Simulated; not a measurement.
# Spherical-atom relations among the screened interactions of the Pd d shell in cubic BaPdO₃

## Problem

Many-electron models of a transition-metal oxide need a table of Coulomb elements for the d shell. If the shell behaves like that of a spherical atom, three numbers replace the table, and codes that accept only Slater integrals or a single Hund coupling can be used safely.

The case examined is a hypothetical crystal, BaPdO₃ in the ideal cubic perovskite structure (Pm-3m), treated without spin polarisation. Its interactions were computed by constrained RPA for a model containing Pd d and oxygen p orbitals: transitions inside that model are left out of the screening, because the model itself will treat them. In the table, $U$ and $J$ are screened direct and exchange elements, and $V$ is a bare direct element.

| quantity | symbol | value | unit | origin |
| --- | --- | --- | --- | --- |
| exchange element between x²−y² and xy | $J_{x^2-y^2,xy}$ | 0.393 | eV | computed [1] |
| exchange element between z² and xy | $J_{z^2,xy}$ | 0.673 | eV | computed [1] |
| direct element within one t₂g orbital | $U_{xy,xy}$ | 7.961 | eV | computed [1] |
| bare direct element within a t₂g orbital, a measure of its compactness | $V_{xy,xy}$ | 18.21 | eV | computed [1] |
| the same within an e_g orbital | $V_{z^2,z^2}$ | 19.12 | eV | computed [1] |

[1] Computed: unnamed code, constrained RPA on LDA, plane waves, PAW.

1. State what must be assumed for three Slater integrals to suffice, and relate the elements to Racah's $A$, $B$ and $C$.
2. Find $A$, $B$ and $C$ from the two exchange elements and $U_{xy,xy}$, then the Slater integrals and the Slater-averaged Hund coupling.
3. Predict the remaining exchange elements, the direct element between two t₂g orbitals and that within an e_g orbital. Decide which predictions test sphericity.
4. Compare with the full calculation and use the bare elements to trace the largest discrepancy.

## Solution

### From an isotropic interaction to three integrals

For real orbitals $\phi_m$ and a screened interaction $W$,

$$U_{m,m'}=\iint \phi_m^2(\mathbf r_1)\,W\,\phi_{m'}^2(\mathbf r_2)\,d^3r_1d^3r_2,$$

$$J_{m,m'}=\iint \phi_m\phi_{m'}(\mathbf r_1)\,W\,\phi_m\phi_{m'}(\mathbf r_2)\,d^3r_1d^3r_2 .$$

Two approximations enter. First, all five orbitals are pure d harmonics times one radial function $R(r)$. Second, $W$ depends only on $r_1$, $r_2$ and the angle $\theta$ between the two position vectors drawn from the nucleus. Then $W=\sum_k w_k(r_1,r_2)P_k(\cos\theta)$. A product of two d harmonics contains only $k=0,2,4$, which leaves

$$F^k=\iint R^2(r_1)\,w_k(r_1,r_2)\,R^2(r_2)\,r_1^2r_2^2\,dr_1dr_2 .$$

For the bare interaction $w_k$ is proportional to $r_<^k/r_>^{k+1}$. Screening may change each $w_k$ without spoiling the argument, provided it stays isotropic about the nucleus.

Racah's combinations are

$$A=F^0-\frac{F^4}{9},\qquad B=\frac{F^2}{49}-\frac{5F^4}{441},\qquad C=\frac{35F^4}{441}.$$

The angular integrals give

$$J_{x^2-y^2,xy}=C,\qquad J_{z^2,xz}=B+C,$$

$$J_{xy,xz}=J_{x^2-y^2,xz}=3B+C,\qquad J_{z^2,xy}=J_{z^2,x^2-y^2}=4B+C,$$

$$U_{m,m}=A+4B+3C,\qquad U_{m,m'}=U_{m,m}-2J_{m,m'} .$$

The first exchange element contains $F^4$ alone because the product $xy(x^2-y^2)$ is a pure $k=4$ harmonic.

### Racah parameters and Slater integrals

The exchange element between $x^2-y^2$ and $xy$ is $C$ itself:

$$C=J_{x^2-y^2,xy}=0.393\ \text{eV}.$$

The second exchange element gives

$$B=\frac{J_{z^2,xy}-J_{x^2-y^2,xy}}{4}=\frac{0.673-0.393}{4}=0.0700\ \text{eV},$$

and the direct element gives

$$A=U_{xy,xy}-4B-3C=7.961-4\times0.0700-3\times0.393=6.502\ \text{eV}.$$

Inverting Racah's combinations,

$$F^4=\frac{441\,C}{35}=\frac{441\times0.393}{35}=4.95\ \text{eV},$$

$$F^2=49B+7C=49\times0.0700+7\times0.393=6.18\ \text{eV},$$

$$F^0=A+\frac{F^4}{9}=6.502+\frac{4.95}{9}=7.05\ \text{eV}.$$

Their ratio is

$$\frac{F^4}{F^2}=\frac{4.95}{6.18}=0.801 .$$

The Slater-averaged Hund coupling is

$$J_S=\frac{F^2+F^4}{14}=\frac{6.18+4.95}{14}=0.795\ \text{eV}.$$

It equals $7/5$ of the mean exchange over the ten orbital pairs. It is therefore a different quantity from Kanamori's t₂g coupling $3B+C$, and the two must not be interchanged.

### Predictions for the other elements

Between two t₂g orbitals,

$$J_{xy,xz}=3B+C=3\times0.0700+0.393=0.603\ \text{eV}.$$

Between the two e_g orbitals,

$$J_{z^2,x^2-y^2}=4B+C=4\times0.0700+0.393=0.673\ \text{eV}.$$

The direct elements follow as

$$U'_{xy,xz}=U_{xy,xy}-2J_{xy,xz}=7.961-2\times0.603=6.755\ \text{eV},$$

$$U_{z^2,z^2}=A+4B+3C=6.502+4\times0.0700+3\times0.393=7.961\ \text{eV}.$$

The last result restates the input $U_{xy,xy}$: the prediction is that the two direct elements are equal. Likewise, the e_g exchange is predicted to equal $J_{z^2,xy}$.

The remaining mixed elements are $J_{z^2,xz}=B+C=0.463$ eV and $J_{x^2-y^2,xz}=3B+C=0.603$ eV. These are no test, since cubic symmetry alone ties all exchange between e_g and t₂g orbitals to the two input elements. Sphericity is tested by the elements within each set and by the equality of the direct elements.

| step | symbol | value | unit |
| --- | --- | --- | --- |
| Racah C | $C$ | 0.393 | eV |
| Racah B | $B$ | 0.0700 | eV |
| Racah A | $A$ | 6.502 | eV |
| Slater integral F⁴ | $F^4$ | 4.95 | eV |
| Slater integral F² | $F^2$ | 6.18 | eV |
| Slater integral F⁰ | $F^0$ | 7.05 | eV |
| ratio F⁴/F² | $F^4/F^2$ | 0.801 | – |
| predicted exchange between two t₂g orbitals | $J_{xy,xz}$ | 0.603 | eV |
| predicted exchange between the two e_g orbitals | $J_{z^2,x^2-y^2}$ | 0.673 | eV |
| predicted direct element between two t₂g orbitals | $U'_{xy,xz}$ | 6.755 | eV |
| predicted direct element within an e_g orbital | $U_{z^2,z^2}$ | 7.961 | eV |
| Slater-averaged Hund coupling | $J_S$ | 0.795 | eV |

| quantity | model | reference value | unit | model less reference |
| --- | --- | --- | --- | --- |
| exchange between t₂g orbitals | 0.603 | 0.580 (a) | eV | +0.023 (+4.0 %) |
| exchange between e_g orbitals | 0.673 | 0.690 (a) | eV | −0.017 (−2.5 %) |
| direct element between t₂g orbitals | 6.755 | 6.805 (a) | eV | −0.050 (−0.7 %) |
| direct element within an e_g orbital | 7.961 | 8.392 (a) | eV | −0.43 (−5.1 %) |

(a) Full calculation, as in [1].

### Two slightly different radial functions

The references come from the same constrained-RPA calculation as the inputs. The comparison therefore tests the spherical form, not the accuracy of constrained RPA.

The largest miss is in the e_g direct element, which the spherical form puts 0.43 eV too low. The e_g orbitals point at the oxygen atoms and might be expected to spread more. The bare elements show the reverse for this model, in which oxygen p orbitals are included separately: $V_{z^2,z^2}/V_{xy,xy}=19.12/18.21=1.050$. The screened ratio is $8.392/7.961=1.054$, almost the same. The difference is thus already present before screening, and no appreciably different screening fraction is needed to explain it.

The same difference accounts for the signs of the exchange errors. Write $R_e=R+\delta$ and $R_t=R-\delta$. The mixed product $R_eR_t=R^2-\delta^2$ has no first-order change, whereas $R_e^2$ and $R_t^2$ change by $+2R\delta$ and $-2R\delta$. To first order, the $B$ and $C$ drawn from exchange between the sets therefore lie midway between those of the two sets.

If the change is mainly one of length scale, all bare Coulomb integrals vary as the inverse length. A 5 % difference then places the e_g exchange about 2.5 % above the spherical prediction and the t₂g exchange about 2.5 % below it, assuming similar fractional screening. This argument covers the e_g miss and more than half of the t₂g miss. The rest may come from distorted angular shapes or anisotropic screening, which is conjecture.

The small percentage error of $U'_{xy,xz}$ owes much to the input $U_{xy,xy}$. Its miss of 0.050 eV is about twice the t₂g exchange error of 0.023 eV. The relation $U'=U-2J$ consequently holds within the t₂g set to a few meV, as it should if that set has a single radial function of its own.

### How firm the Slater integrals are

Because $A$ was anchored on a t₂g orbital, $F^0$ belongs to that choice; anchoring it on an e_g orbital would raise it by 0.43 eV. Taking $B$ from the calculated t₂g exchange, with $C$ kept, would lower $B$ by about a tenth and raise $F^4/F^2$ by about 6 %.

Even with that doubt, the ratio lies above the rough range of 0.6 to 0.7 usual for free d ions. The bare elements of the same calculation give a ratio of roughly 0.65, so the rise comes from screening, which reduces $F^2$ more than $F^4$. This is the expected direction, since the field of a quadrupole reaches farther into the surroundings than that of a $k=4$ charge distribution.

The Pd d shell thus obeys the spherical relations for exchange to within about 4 %, and the equality of its direct elements to about 5 %. In energy the second miss is by far the larger. A model sensitive to the relative energies of e_g and t₂g states should keep the 0.43 eV difference.

### Range of validity

The relations hold while the d orbitals remain compact, share nearly one radial function and feel nearly isotropic screening. They set no limit on the ratio of interaction to bandwidth. Temperature and doping enter through the orbitals and the screening, so the integrals must be recomputed when either changes these appreciably.

In a model with d orbitals only, oxygen tails enter the orbitals and the spherical form becomes less secure; the separate elements allowed by cubic symmetry should then be used. If the octahedra distort, or a small cluster or surface removes the cubic site symmetry, even the ties among the mixed exchange elements are lost and the full interaction tensor takes over.

Measured cost of this study's runs, whether or not they are used above (LDA, BaPdO3, 5 atoms, cutoff 420 eV), all on 4 threads of Arm Neoverse V1, shared host:

| run | k-mesh | screening k-mesh | wall time |
| --- | --- | --- | --- |
| cell relaxation | 6×6×6 | – | 6.5 s |
| SCF and constrained RPA | 8×8×8 | 4×4×4 | 3.3 min |
